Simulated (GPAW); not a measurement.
# Ballistic transport through stilbene-4,4'-dithiol between two Pt chains, cheap and dear

Wanted: the zero-bias transmission of stilbene-4,4'-dithiol between two Pt chains on a ladder of levels, with run times.

Calculated with GPAW 26.7.0; GPAW LCAO, PAW setups; Landauer transmission from Green's functions with principal layers (ASE), zero bias.

Most raw output is cut from this account.

## 1. The starting structure

The cell holds 40 atoms: 14 Pt, 2 S, 10 H and 14 C. Its edges and angles: a = 12.591 Å, b = 10.074 Å, c = 47.807 Å, α = 90.0°, β = 90.0°, γ = 90.0°. Regions: left lead, 7 atoms (7 Pt); channel, 26 atoms (2 S, 10 H and 14 C); right lead, 7 atoms (7 Pt). Vacuum lies along a and b. The structure is stacked along c, and the current runs across the ab planes.

## 2. Double-zeta polarised basis

The script solves lead and junction separately, takes H and S in the orbital basis, and joins semi-infinite leads through their self-energies; the dzp basis is the working standard.

File run.py:

```python
import json
import numpy as np
from ase import Atoms
from ase.transport.calculators import TransportCalculator
from gpaw import GPAW, FermiDirac
from gpaw.lcao.tools import get_lcao_hamiltonian
from scipy.linalg import eigh

# The junction with lead layers at both ends, along the third cell vector
device = Atoms(
    ['Pt', 'Pt', 'Pt', 'Pt', 'Pt', 'Pt', 'Pt', 'S', 'H', 'C', 'H', 'C', 'C', 'C', 'C', 'H', 'C', 'H', 'C', 'H', 'H', 'C', 'H', 'C', 'H', 'C', 'C', 'C', 'C', 'H', 'C', 'H', 'S', 'Pt', 'Pt', 'Pt', 'Pt', 'Pt', 'Pt', 'Pt'],
    positions=[
        [6.29542, 5.03697, 1.20000],
        [6.29542, 5.03697, 3.60000],
        [6.29542, 5.03697, 6.00000],
        [6.29542, 5.03697, 8.40000],
        [6.29542, 5.03697, 10.80000],
        [6.29542, 5.03697, 13.20000],
        [6.29542, 5.03697, 15.60000],
        [5.38231, 4.04140, 17.52291],
        [7.71499, 4.32317, 19.26202],
        [5.55829, 4.14835, 19.28940],
        [3.43667, 3.98440, 19.66766],
        [6.81876, 4.27894, 19.87557],
        [4.42695, 4.08936, 20.10484],
        [6.94560, 4.35523, 21.26718],
        [4.55431, 4.16684, 21.49585],
        [7.93742, 4.47687, 21.69599],
        [5.81553, 4.28777, 22.09153],
        [3.65687, 4.12048, 22.10891],
        [5.90291, 4.39479, 23.55453],
        [7.66524, 3.25000, 23.81515],
        [5.11106, 4.97064, 24.02756],
        [6.87375, 3.82646, 24.28816],
        [9.12076, 4.08747, 25.73490],
        [6.96108, 3.93348, 25.75117],
        [4.83980, 3.73813, 26.14654],
        [8.22258, 4.04858, 26.34740],
        [5.83088, 3.86585, 26.57533],
        [8.34978, 4.12507, 27.73849],
        [5.95749, 3.94173, 27.96700],
        [9.34084, 4.21917, 28.17635],
        [7.21717, 4.08007, 28.55305],
        [5.06271, 3.88022, 28.58120],
        [7.39437, 4.16797, 30.32048],
        [6.29542, 5.03697, 32.20719],
        [6.29542, 5.03697, 34.60719],
        [6.29542, 5.03697, 37.00719],
        [6.29542, 5.03697, 39.40719],
        [6.29542, 5.03697, 41.80719],
        [6.29542, 5.03697, 44.20719],
        [6.29542, 5.03697, 46.60719]],
    cell=[[12.59084, 0.0, 0.0], [0.0, 10.07393, 0.0], [0.0, 0.0, 47.80719]],
    pbc=True)

# One principal layer of the lead: the first 5 atoms of the device
lead = Atoms(
    ['Pt', 'Pt', 'Pt', 'Pt', 'Pt'],
    positions=[
        [6.29542, 5.03697, 1.20000],
        [6.29542, 5.03697, 3.60000],
        [6.29542, 5.03697, 6.00000],
        [6.29542, 5.03697, 8.40000],
        [6.29542, 5.03697, 10.80000]],
    cell=[[12.59084, 0.0, 0.0], [0.0, 10.07393, 0.0], [0.0, 0.0, 12.0]],
    pbc=True)

settings = dict(mode='lcao', basis='dzp', xc='PBE', h=0.2,
                occupations=FermiDirac(0.1), maxiter=250,
                mixer=dict(beta=0.1, nmaxold=8, weight=100.0),
                convergence=dict(density=0.0001))
energies = np.arange(-3, 3 + 1e-9, 0.075)
eta = 0.0001
n1, n2 = 1, 1
# k and -k transmit alike, so half of the mesh across the current serves
mesh = [(i, j) for i in range(n1) for j in range(n2) if (i, j) <= (-i % n1, -j % n2)]
weights = np.array([1 if (i, j) == (-i % n1, -j % n2) else 2 for i, j in mesh]) / (n1 * n2)


def ground_state(atoms, size, txt):
    atoms.calc = GPAW(kpts={'size': size, 'gamma': True}, symmetry={'tolerance': 1e-3}, txt=txt, **settings)
    atoms.get_potential_energy()
    return atoms.calc.get_fermi_level()


def blocks(atoms, fermi, points, nz, cells):
    """H - E_F S and S between cell 0 and the cells above it, at each point across the current."""
    kz = np.arange(nz) / nz
    calc = atoms.calc.fixed_density(kpts=[(*k, z) for k in points for z in kz], symmetry='off', txt=None)
    H, S = get_lcao_hamiltonian(calc)
    H = (H - fermi * S).reshape(len(H), len(points), nz, *S.shape[1:])
    S = S.reshape(H.shape[1:])
    phases = [np.exp(-2j * np.pi * kz * R) / nz for R in cells]
    return [(np.einsum('skzij,z->ksij', H, p), np.einsum('kzij,z->kij', S, p)) for p in phases]


def pair(a, b):
    return np.block([[a, b], [b.T.conj(), a]])


def count_channels(h, s, cells, nk=240):
    """Half the number of times that the lead's bands cross each energy, unfolded to its shortest repeat."""
    b = len(h) // cells
    bands = []
    for k in (np.arange(nk + 1) + 0.5) / nk:
        hk, sk = h[:b, :b].copy(), s[:b, :b].copy()
        for R in range(1, cells):
            phase, block = np.exp(2j * np.pi * k * R), slice(R * b, (R + 1) * b)
            hk += h[:b, block] * phase + (h[:b, block] * phase).T.conj()
            sk += s[:b, block] * phase + (s[:b, block] * phase).T.conj()
        w, u = eigh(sk)
        x = u[:, w > 1e-5] / w[w > 1e-5]**0.5  # drop near-dependent combinations
        bands.append(np.r_[eigh(x.T.conj() @ hk @ x, eigvals_only=True), [1e9] * (w <= 1e-5).sum()])
    below = np.array(bands)[:, :, None] < energies
    return (below[1:] != below[:-1]).sum((0, 1)) / 2


fermi_lead = ground_state(lead, (1, 1, 10), 'lead.txt')
fermi_device = ground_state(device, (1, 1, 2), 'device.txt')
T, channels, eigen, tail, misfit, shifts = [], [], [], 0.0, 0.0, []
for first in range(0, len(mesh), 69):
    points = [(i / n1, j / n2) for i, j in mesh[first:first + 69]]
    (H0k, S0k), (H1k, S1k), (H2k, _) = blocks(lead, fermi_lead, points, 5, range(3))
    [(Hk, Sk)] = blocks(device, fermi_device, points, 2, [0])
    tail = max(tail, abs(H2k).max())
    for H0, S0, H1, S1, H, S in zip(H0k, S0k, H1k, S1k, Hk, Sk):
        n = len(S0)
        # Shift the lead onto the potential of the device's first layer
        shift = ((H[:, 0, 0] - H0[:, 0, 0]) / S0[0, 0]).real.mean()
        shifts.append(shift)
        misfit = max(misfit, abs(H[:, :n, :n] - H0 - shift * S0).max())
        Tk, Ck, Ek = [], [], []
        for s in range(len(H)):
            t = s % len(H0)  # a lead without moments serves both spins
            h1, s1 = pair(H0[t] + shift * S0, H1[t] + shift * S1), pair(S0, S1)
            leads = dict(h1=h1, s1=s1, energies=energies, eta=eta, eta1=eta, eta2=eta)
            calc = TransportCalculator(h=H[s], s=S, eigenchannels=3, **leads)
            Tk.append(calc.get_transmission())
            Ek.append(np.sort(calc.eigenchannels_ne, axis=0)[::-1])
            Ck.append(count_channels(h1, s1, 10))
        T.append(Tk)
        channels.append(Ck)
        eigen.append(Ek)
T, channels = np.array(T), np.array(channels)
mean, open_channels = np.einsum('kse,k->se', T, weights), np.einsum('kse,k->se', channels, weights)

print(f'basis functions: device {len(S)}, principal layer {n}')
print(f'Fermi level: lead {fermi_lead:.4f} eV, device {fermi_device:.4f} eV; lead shifted by {np.mean(shifts):.4f} eV')
print(f'largest coupling past the next layer {tail:.2e} eV, largest misfit of the first layer {misfit:.3f} eV')
print('  E-E_F (eV)   ' + 'T (one spin)  channels')
for e, t, c in zip(energies, mean.T, open_channels.T):
    print(f'{e:10.3f}  ', *[f'{x:11.4e}' for x in t], *[f'{x:9.4f}' for x in c])

kT = 8.617333e-5 * 500
fine = np.linspace(energies[0], energies[-1], 4001)
both = np.exp(np.interp(fine, energies, np.log(np.maximum(mean.sum(0) * 2 / len(mean), 1e-30))))
fermi = lambda mu: 1 / (1 + np.exp(np.clip((fine - mu) / kT, -200, 200)))
slope = fermi(0) * (1 - fermi(0)) / kT
G = np.trapezoid(both * slope, fine) / 2
seebeck = -np.trapezoid(both * slope * fine, fine) / (2 * G * 500) * 1e6
print(f'conductance at 500 K: {G:.5g} G0 a cell; thermopower {seebeck:.4g} uV/K')
bias = [0.1, 0.2, 0.5, 1.0, 1.5, 2.0]
current = [38.74 * np.trapezoid(both * (fermi(V / 2) - fermi(-V / 2)), fine) for V in bias]
for V, I in zip(bias, current):
    print(f'current from the zero-bias T(E) at {V} V: {I:.5g} uA')
zero = abs(energies).argmin()
json.dump(dict(energies=energies.tolist(), T=mean.tolist(), channels=open_channels.tolist(), G=G, seebeck=seebeck,
               bias=bias, current=current, tail=tail, misfit=misfit, shift=np.mean(shifts), n_device=len(S), n_lead=n,
               fermi=[fermi_lead, fermi_device], energy=device.get_potential_energy(),
               moments=device.get_magnetic_moments().tolist(), mesh=mesh, weights=weights.tolist(),
               T_k=T[:, :, zero].tolist(), eigen=np.array(eigen[0]).tolist()), open('result.json', 'w'))
```

Started as:

```console
OMP_NUM_THREADS=1 OPENBLAS_NUM_THREADS=1 python run.py
```

Elapsed: 7.8 min, on 1 thread of Arm Neoverse V1, shared host; peak memory 2.5 GiB.

Numbers from this step:

```yaml
conductance: 0.4059 G₀
largest_coupling_past_the_next_principal_layer: 8.09e-6 eV
largest_misfit_of_the_first_principal_layer: 0.2053 eV
shift_that_aligns_the_lead: 0.003428 eV
basis_functions_of_the_junction: 636
basis_functions_of_a_principal_layer: 135
transmission_at_the_fermi_level_one_spin: 0.4084
```

One spin. The transmission, zone mean by energy, zero at the Fermi level:

```csv
energy (eV),"transmission, zone mean"
-3.0000,0.457
-2.8500,0.977
-2.7750,0.715
-2.4750,0.368
-2.2500,0.555
-2.0250,0.930
-1.9500,0.991
-1.7250,0.910
-1.5000,0.891
-1.2750,0.957
-0.9750,0.567
-0.7500,0.340
-0.5250,0.253
-0.2250,0.641
-0.1500,0.645
0.0000,0.408
0.2250,0.119
0.5250,0.0185
0.7500,6.1e-4
0.9750,4.6e-4
1.2750,4.5e-4
1.5000,5.5e-4
1.7250,8.2e-4
2.0250,0.00209
2.2500,0.00732
2.4750,0.145
2.5500,0.930
2.7750,0.0238
3.0000,0.0112
```

Not self-consistent under bias; the bias window is split evenly. The current through one cell, from the zero-bias transmission by bias:

```csv
bias (V),"current through one cell, from the zero-bias transmission (μA)"
0.100,3.14
0.200,6.26
0.500,14.5
1.000,20.4
1.500,26.3
2.000,35.1
```

Table of transmission of the three most open eigenchannels by energy, zero at the Fermi level:

```csv
energy (eV),channel 1,channel 2,channel 3
-3.00,0.457,4.5e-5,4.7e-7
-2.85,0.977,1.5e-5,1.6e-6
-2.70,0.505,6.2e-6,5.1e-6
-2.55,0.366,1.2e-5,3.2e-6
-2.33,0.462,2.7e-5,1.9e-6
-2.17,0.677,3.4e-5,1.6e-6
-2.02,0.930,3.4e-5,1.3e-6
-1.88,0.990,3.1e-5,2.3e-7
-1.73,0.910,2.7e-5,1.0e-6
-1.57,0.893,1.6e-5,9.2e-7
-1.35,0.930,1.3e-5,1.8e-6
-1.20,0.815,1.3e-5,2.7e-6
-1.05,0.720,1.1e-5,2.7e-6
-0.90,0.443,1.8e-5,2.9e-6
-0.75,0.340,1.8e-5,2.3e-6
-0.60,0.302,1.4e-5,1.9e-6
-0.38,0.138,9.6e-6,1.3e-6
-0.23,0.641,6.2e-6,1.2e-6
-0.07,0.537,3.6e-6,1.2e-6
0.00,0.408,2.5e-6,1.2e-6
0.07,0.287,1.6e-6,1.2e-6
0.23,0.119,1.1e-6,3.2e-7
0.38,0.0442,9.1e-7,8.6e-11
0.60,0.0110,6.6e-7,3.2e-11
0.75,6.1e-4,0,0
0.90,4.9e-4,0,0
1.05,4.4e-4,0,0
1.20,4.4e-4,0,0
1.35,4.7e-4,0,0
1.57,6.2e-4,0,0
1.73,8.2e-4,0,0
1.88,0.00122,0,0
2.02,0.00209,0,0
2.17,0.00443,0,0
2.33,0.0140,0,0
2.55,0.930,0,0
2.70,0.0438,0,0
2.85,0.0162,0,0
3.00,0.0112,0,0
```

Couplings past the next layer reach 8.1e-6 eV, small enough to drop; the matrix elements of the cell's first layer differ from the bulk lead's by up to 0.21 eV. That layer keeps its own values in the calculation, and only beyond it is the lead taken as perfect. The Fermi levels of lead and junction count from different zeros of potential, one for each periodic cell; with both set to zero, the small remaining shift is what aligns them. Without spin-orbit coupling, which is large for these atoms, channel counts and T are those of the scalar-relativistic bands. By hand: G = 0.4059 × 77.48 μS = 31.5 μS, a resistance of 31.8 kΩ; at 0.1 V a linear junction would pass 3.15 μA, and the integral over the bias window gives 3.14 μA.

## 3. Single-zeta polarised basis

One radial function a shell plus polarisation makes the matrices smaller; the question is what that costs.

Changes to run.py since step 2:

```diff
@@ -67,3 +67,3 @@
 
-settings = dict(mode='lcao', basis='dzp', xc='PBE', h=0.2,
+settings = dict(mode='lcao', basis='szp(dzp)', xc='PBE', h=0.2,
                 occupations=FermiDirac(0.1), maxiter=250,
```

Wall time 5.9 min (1 thread); peak memory 2.4 GiB.

Numbers from this step:

* conductance: 0.2507 G₀
* largest coupling past the next principal layer: 8.13e-6 eV
* largest misfit of the first principal layer: 0.2072 eV
* shift that aligns the lead: 0.001598 eV
* basis functions of the junction: 394
* basis functions of a principal layer: 75
* transmission at the Fermi level (one spin): 0.2458
* open channels of the lead at the Fermi level (one spin): 4

One spin. Table of transmission, zone mean by energy, zero at the Fermi level:

```csv
energy (eV),"transmission, zone mean"
-3.00,0.811
-2.77,0.188
-2.55,0.200
-2.40,0.325
-2.17,0.807
-2.02,0.990
-1.95,0.907
-1.73,0.653
-1.57,0.626
-1.35,0.597
-1.12,0.320
-0.90,0.155
-0.75,0.143
-0.53,0.105
-0.30,0.161
-0.23,0.485
-0.07,0.333
0.00,0.246
0.07,0.174
0.30,0.0471
0.53,0.0128
0.75,5.2e-4
0.90,5.2e-4
1.12,6.2e-4
1.35,9.2e-4
1.57,0.00178
1.73,0.00346
1.95,0.0187
2.17,0.520
2.40,0.0224
2.55,0.0132
2.77,0.0120
3.00,0.0295
```

Crossings of the lead's bands, unfolded to its shortest repeat. Table of open channels, zone mean by energy, zero at the Fermi level:

energy (eV), open channels, zone mean and a bar from the least value:
```
  -3.0000       3.00 ############
  -2.7750       3.00 ############
  -2.4750       3.00 ############
  -2.2500       3.00 ############
  -2.0250       3.00 ############
  -1.7250       3.00 ############
  -1.5000       3.00 ############
  -1.2750       4.00 ##################
  -0.9750       6.00 ##############################
  -0.7500       6.00 ##############################
  -0.5250       6.00 ##############################
  -0.2250       4.00 ##################
   0.0000       4.00 ##################
   0.2250       4.00 ##################
   0.5250       3.00 ############
   0.7500       1.00 
   0.9750       1.00 
   1.2750       1.00 
   1.5000       1.00 
   1.7250       1.00 
   2.0250       1.00 
   2.2500       1.00 
   2.4750       1.00 
   2.7750       1.00 
   3.0000       1.00
```

Not self-consistent under bias; the bias window is split evenly. Table of current through one cell, from the zero-bias transmission by bias:

```csv
bias (V),"current through one cell, from the zero-bias transmission (μA)"
0.100,1.95
0.200,3.91
0.500,9.43
1.000,13.1
1.500,15.8
2.000,19.1
```

Transmission of the three most open eigenchannels against energy, zero at the Fermi level:

```csv
energy (eV),channel 1,channel 2,channel 3
-3.00,0.811,1.2e-6,2.5e-7
-2.77,0.188,2.9e-6,1.8e-7
-2.55,0.200,5.9e-6,1.6e-7
-2.40,0.325,8.2e-6,1.6e-7
-2.17,0.807,1.5e-5,7.8e-10
-1.95,0.907,1.2e-5,1.9e-7
-1.73,0.653,9.4e-6,2.2e-7
-1.57,0.626,7.1e-6,2.3e-7
-1.35,0.597,4.7e-6,3.8e-7
-1.12,0.320,5.1e-6,6.2e-7
-0.90,0.155,7.2e-6,7.3e-7
-0.75,0.143,7.4e-6,5.5e-7
-0.53,0.105,5.8e-6,5.7e-7
-0.30,0.161,4.1e-6,3.1e-7
-0.07,0.333,2.2e-6,4.4e-7
0.00,0.246,1.6e-6,4.6e-7
0.07,0.174,1.0e-6,4.6e-7
0.30,0.0471,3.8e-7,1.7e-11
0.53,0.0128,3.6e-7,2.1e-11
0.75,5.2e-4,0,0
0.90,5.2e-4,0,0
1.12,6.2e-4,0,0
1.35,9.2e-4,0,0
1.57,0.00178,0,0
1.73,0.00346,0,0
1.95,0.0187,0,0
2.17,0.520,0,0
2.40,0.0224,0,0
2.55,0.0132,0,0
2.77,0.0120,0,0
3.00,0.0295,0,0
```

The conductance, 0.251 G₀, lies 38 % below that of the dzp run.

## 4. Minimal basis

One function for each valence shell of the setup, as for a first survey of a large system.

Changes to run.py since step 3:

```diff
@@ -67,3 +67,3 @@
 
-settings = dict(mode='lcao', basis='szp(dzp)', xc='PBE', h=0.2,
+settings = dict(mode='lcao', basis='sz(dzp)', xc='PBE', h=0.2,
                 occupations=FermiDirac(0.1), maxiter=250,
```

The job ended after 3.7 min (1 thread; peak memory 2.3 GiB).

This step gave:

| Property | Result |
| --- | --- |
| conductance | 0.1677 G₀ |
| largest coupling past the next principal layer | 8.11e-6 eV |
| largest misfit of the first principal layer | 0.07454 eV |
| shift that aligns the lead | 0.001615 eV |
| basis functions of the junction | 242 |
| basis functions of a principal layer | 60 |
| transmission at the Fermi level (one spin) | 0.1617 |

The conductance, 0.168 G₀, lies 59 % below that of the dzp run.

## 5. RPBE in the dzp basis: xc = "RPBE"

Back in the dzp basis, the functional changes from PBE to RPBE, to set the spread between functionals beside that between bases.

Changes to run.py since step 4:

```diff
@@ -67,3 +67,3 @@
 
-settings = dict(mode='lcao', basis='sz(dzp)', xc='PBE', h=0.2,
+settings = dict(mode='lcao', basis='dzp', xc='RPBE', h=0.2,
                 occupations=FermiDirac(0.1), maxiter=250,
```

It took 7.9 min on 1 thread; peak memory 2.5 GiB.

Numbers from this step:

```
conductance                                    : 0.3950 G₀
largest coupling past the next principal layer : 8.00e-6 eV
largest misfit of the first principal layer    : 0.2001 eV
shift that aligns the lead                     : 0.002937 eV
basis functions of the junction                : 636
basis functions of a principal layer           : 135
transmission at the Fermi level (one spin)     : 0.3963
```

The conductance, 0.395 G₀, lies 2.7 % below that of the dzp run.

## 6. Cost and result by level

Times are for 1 thread of Arm Neoverse V1, shared host. The runs compared:

```csv
no.,run,conductance (G₀),time,memory (GiB)
1,dzp,0.4059,7.8 min,2.5
2,szp,0.2507,5.9 min,2.4
3,sz,0.1677,3.7 min,2.3
4,dzp RPBE,0.3950,7.9 min,2.5
```

## 7. The levels side by side

The curves are compared point by point over the common energies.

This step: comparison of transmission and cost over codes and levels (GPAW 26.7.0).

Ladder, by row:

```csv
step,code,T at the Fermi level (sum over the listed spins),conductance (G0),r.m.s. T(E) from the first,wall time (s),peak memory (GiB),threads
dzp,GPAW,0.4084,0.4059,0,466.4,2.48,1
szp,GPAW,0.2458,0.2507,0.2379,352.3,2.39,1
sz,GPAW,0.1617,0.1677,0.3194,219.5,2.3,1
dzp-RPBE,GPAW,0.3963,0.395,0.01336,474.5,2.48,1
```

Transmission, zone mean, sum over the listed spins against energy, zero at the Fermi level:

```csv
energy (eV),dzp,szp,sz,dzp-RPBE
-3.0000,0.457,0.811,0.102,0.464
-2.8500,0.977,0.245,0.0871,0.976
-2.7750,0.715,0.188,0.0964,0.714
-2.4750,0.368,0.247,0.380,0.371
-2.2500,0.555,0.622,0.991,0.561
-2.0250,0.930,0.990,0.626,0.933
-1.9500,0.991,0.907,0.530,0.992
-1.7250,0.910,0.653,0.447,0.906
-1.5000,0.891,0.633,0.480,0.895
-1.2750,0.957,0.528,0.345,0.966
-0.9750,0.567,0.194,0.135,0.567
-0.7500,0.340,0.143,0.106,0.343
-0.5250,0.253,0.105,0.0756,0.240
-0.2250,0.641,0.485,0.383,0.650
-0.1500,0.645,0.431,0.313,0.632
0.0000,0.408,0.246,0.162,0.396
0.2250,0.119,0.0774,0.0474,0.116
0.5250,0.0185,0.0128,0.00782,0.0177
0.7500,6.1e-4,5.2e-4,3.2e-4,5.9e-4
0.9750,4.6e-4,5.4e-4,3.7e-4,4.5e-4
1.2750,4.5e-4,7.8e-4,5.8e-4,4.4e-4
1.5000,5.5e-4,0.00138,0.00106,5.3e-4
1.7250,8.2e-4,0.00346,0.00281,7.8e-4
2.0250,0.00209,0.0516,0.0634,0.00193
2.1000,0.00294,0.295,0.731,0.00268
2.1750,0.00443,0.520,0.151,0.00398
2.2500,0.00732,0.0909,0.0386,0.00643
2.4750,0.145,0.0161,0.00889,0.0953
2.5500,0.930,0.0132,0.00740,0.858
2.7750,0.0238,0.0120,0.00668,0.0273
3.0000,0.0112,0.0295,0.0149,0.0118
```

(Part 1 of 2 ends here.)

[Logs are printed without paths, hosts, clocks, repeated set-up lines and the standing remarks that a program may print on its own settings, such as how far it seeks lower states.]

[Hosts, paths, dates, database ids (printed as entryN), source tags and the programs' standing remarks are cut or masked in the printed files.]
